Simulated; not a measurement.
# Photoemission of Ti on graphene in every 14 sites, part 3 of 3

Wanted: the XPS lines and the band structure of Ti on graphene in every 14 sites.

DFT, PBE, plane-wave PAW, default files, scalar-relativistic.

So far, work function, lower face (eV): step 2 (the plain sheet) 4.25; step 3 (relaxing the atoms) 3.72.

In doubt: the core-hole state may not be the lowest (step 5), which bears on core levels.

### Step 4. Bands, DOS and potential (continued)

States with weight above 0.08 nearest the zero at K of the zone, within the window kept, -10.0 to 4.1 eV (levels that the program groups as degenerate share a row):

```csv
E (eV),"weight, total",spin
-1.41,0.76,up
-1.41,0.76,up
-1.07,0.91,down
-1.07,0.91,down
-0.48,0.11,up
-0.10,0.20,up
-0.10,0.20,up
0.98,0.20,up
0.98,0.20,up
1.99,0.13,down
```

States with weight above 0.08 nearest the zero at Γ of the zone, within the window kept, -10.0 to 4.1 eV (levels that the program groups as degenerate share a row):

```csv
E (eV),"weight, total",spin
-0.59,0.56,up
-0.18,0.48,up
-0.15,0.10,up
-0.15,0.10,up
0.67,0.09,up
0.67,0.09,up
0.70,0.87,down
1.60,0.08,down
1.60,0.08,down
1.89,0.30,down
```

States with weight above 0.08 nearest the zero at M of the zone, within the window kept, -10.0 to 4.1 eV (levels that the program groups as degenerate share a row):

```csv
E (eV),"weight, total",spin
-0.55,0.26,up
-0.26,0.31,up
0.04,0.10,up
0.44,0.76,down
1.37,0.09,up
1.42,0.32,up
1.75,0.39,up
1.90,0.11,down
2.19,0.11,down
2.41,0.18,down
```

The largest force component on a free atom is 0.022 eV/Å, so the atoms are at rest for these settings too. At the Fermi level the DOS is 4.94 states/eV a cell, and on the broadened curves Ti 4s holds 32 % of the total there.

### Step 5. Core levels by total-energy differences

XPS shifts tell sites apart. Each chosen atom gets a core hole in a self-consistent pass of its own.

Contents of input.yaml:

```yaml
crystal:
  lattice:
    - [6.1675, 2.1364846711, 0.0]
    - [-4.934, 4.2729693423, 0.0]
    - [0.0, 0.0, 16.0641231632]
  atoms:
    - { symbol: Ti_h, position: [0.7138621064, 0.1435030779, 0.5518412758], spin: 1.0 }
    - { symbol: C, position: [0.3805128384, 0.4767927643, 0.4387478791] }
    - { symbol: C, position: [0.0960554266, 0.621031001, 0.4388480465] }
    - { symbol: C, position: [0.3316382217, 0.6658881125, 0.4388505487], spin: 0.3 }
    - { symbol: C, position: [0.6659053889, 0.3349398514, 0.4376809672], spin: 0.3 }
    - { symbol: C, position: [0.0471784157, 0.8101271632, 0.4387509297], spin: 0.3 }
    - { symbol: C_h, position: [0.7617826565, 0.9519734045, 0.4376956753], spin: 0.3 }
    - { symbol: C, position: [0.2362746779, 0.0480967212, 0.4388515897], spin: 0.3 }
    - { symbol: C_h, position: [0.80920866, 0.7612504323, 0.4388529501] }
    - { symbol: C_h, position: [0.4744258648, 0.0955219745, 0.4376862949], spin: 0.3 }
    - { symbol: C, position: [0.6184827895, 0.5256666431, 0.4388478767], spin: 0.3 }
    - { symbol: C, position: [0.19141799, 0.2388191641, 0.4388507987], spin: 0.3 }
    - { symbol: C, position: [0.9053317955, 0.3828787959, 0.4376834339], spin: 0.3 }
    - { symbol: C, position: [0.9532699835, 0.1913957656, 0.4376885424] }
    - { symbol: C_h, position: [0.5223608627, 0.9040365486, 0.4376892893], spin: 0.3 }
magnetization:
  spin_polarized: true
kpoints:
  mp_grid: { grid: [12, 12, 1] }
scf:
  occupations: { method: fermi_dirac, width: 0.03 }
  n_extra_bands: 13
hamiltonian:
  xc: pbe
  pseudopotentials: { kind: paw }
output:
  forces: true
  write_potential: true
  volumetric_format: []
  core_levels: { shells: { C_h: "1s", Ti_h: "2p" }, counted_from: fermi_level }
efield:
  axis: 3
  dipole_correction: true
```

The run is started by

```sh
dft run input.yaml --threads 8 --pin off --max-ram 12288MiB --backend cpu --events-out ev --progress --plain --runs-dir out
```

The job ended after 10 min (8 threads of Arm Neoverse V2, shared host; peak memory 3.6 GiB).

This step gave:

```yaml
absolute_magnetization: 3.145 μB
work_function_lower_face: 3.731 eV
```

Each level is the free energy with the hole less that without it. The electron goes to the Fermi level, so the difference is a binding energy from E_F. The hole's nearest image is 6.5 Å away.

```csv
atom,region,shell,level (eV),shift (eV),"potential at nucleus, shift (V)",j lines (eV),doubts
Ti1,outermost added atom,2p,452.67,-,+0.00,456.41 / 450.80,stability check not made
C7,2.3 Å from Ti1,1s,283.91,+0.00,+0.00,-,stability check not made
C9,3.4 Å from Ti1,1s,283.62,-0.29,-0.19,-,stability check not made
C10,2.3 Å from Ti1,1s,283.91,+0.00,+0.00,-,stability check not made
C15,2.3 Å from Ti1,1s,283.91,+0.00,+0.00,-,stability check not made
```

Levels of p, d and f shells are means over their two j lines, weighted by degeneracy; the splitting comes from the atom's own solve. Shifts count from the last listed atom of each element. A higher potential at the nucleus binds core electrons more tightly, so that column is a rough initial-state shift.

The C 1s lines of the listed atoms alone (other atoms of the cell aren't counted), as Gaussians 0.8 eV wide, no depth weighting. Intensity against C 1s level; read off at these points:

```csv
C 1s level (eV),intensity (%)
282.20,0.00433
282.30,0.0144
282.40,0.0444
282.50,0.126
282.60,0.330
282.70,0.796
282.80,1.78
282.90,3.69
283.00,7.10
283.10,12.7
283.20,21.1
283.30,32.7
283.40,47.1
283.50,63.2
283.60,79.0
283.70,91.8
283.80,99.0
283.86,100.0
283.90,99.1
284.00,91.8
284.10,78.7
284.20,62.2
284.30,45.4
284.40,30.5
284.50,18.9
284.60,10.7
284.70,5.62
284.80,2.70
284.90,1.19
285.00,0.483
285.10,0.180
285.20,0.0615
285.30,0.0192
285.40,0.00553
```

The cell carries a net spin moment of 3.12 μB and an absolute one of 3.14 μB.

### Step 6. Outcome

```
work function                                                                : 3.06 eV (other face 3.73 eV)
change from the clean face                                                   : -1.19 eV
Ti 3d centre of the filled part above −10 eV, from the plotted curve, centre : -1.14 eV
C core shifts among the listed atoms, from the last listed one               : -0.29 to +0.00 eV
```

The Fermi level of Ti on graphene in every 14 sites lies 3.06 eV (other face 3.73 eV) below the vacuum, a change of -1.19 eV from the clean face. Core shifts: C -0.29 to +0.00 eV. Among the sites run, the most bound C 1s level is that of C10 (2.3 Å from Ti1), tied with C15 and C7, bonded to 3 C and 1 Ti; the least bound, 0.29 eV shallower, that of C9 (3.4 Å from Ti1), bonded to 3 C. Electronegativity alone would give the other order, so something outweighs it here, such as the screening of the hole. At 21.2 eV the valence spectrum has its highest listed peaks within 10.8 eV at 0.3 eV (Ti 3d) and 7.1 eV (C 2p). At 1486.7 eV the valence spectrum has its highest listed peaks within 21.7 eV at 0.2 eV (mixed, Ti 4s leading), 13.0 eV (C 2s), 15.3 eV (C 2s) and 18.9 eV (C 2s). The shell named is the one with most of the intensity, cross sections included, not always the one with most states there. In the main run, from 1486.7 eV towards hard X-rays the Ti 4s share grows by 8 points, as its cross section falls more slowly with photon energy than those of the shells it gains on. The state is magnetic, reached from one typed start; no other magnetic start was tried. The program warns of density or levels in the vacuum in some of these runs, so vacuum levels and energy differences can be a little off.

[Logs are printed without paths, hosts, clocks, repeated set-up lines and the standing remarks that a program may print on its own settings, such as how far it seeks lower states.]

[Hosts, paths, dates, database ids (printed as entryN), source tags and the programs' standing remarks are cut or masked in the printed files.]

[Maps of the electrostatic potential energy from the program leave out the sawtooth potential of an applied field or a dipole correction, so their vacuum need not be flat; work functions include it.]
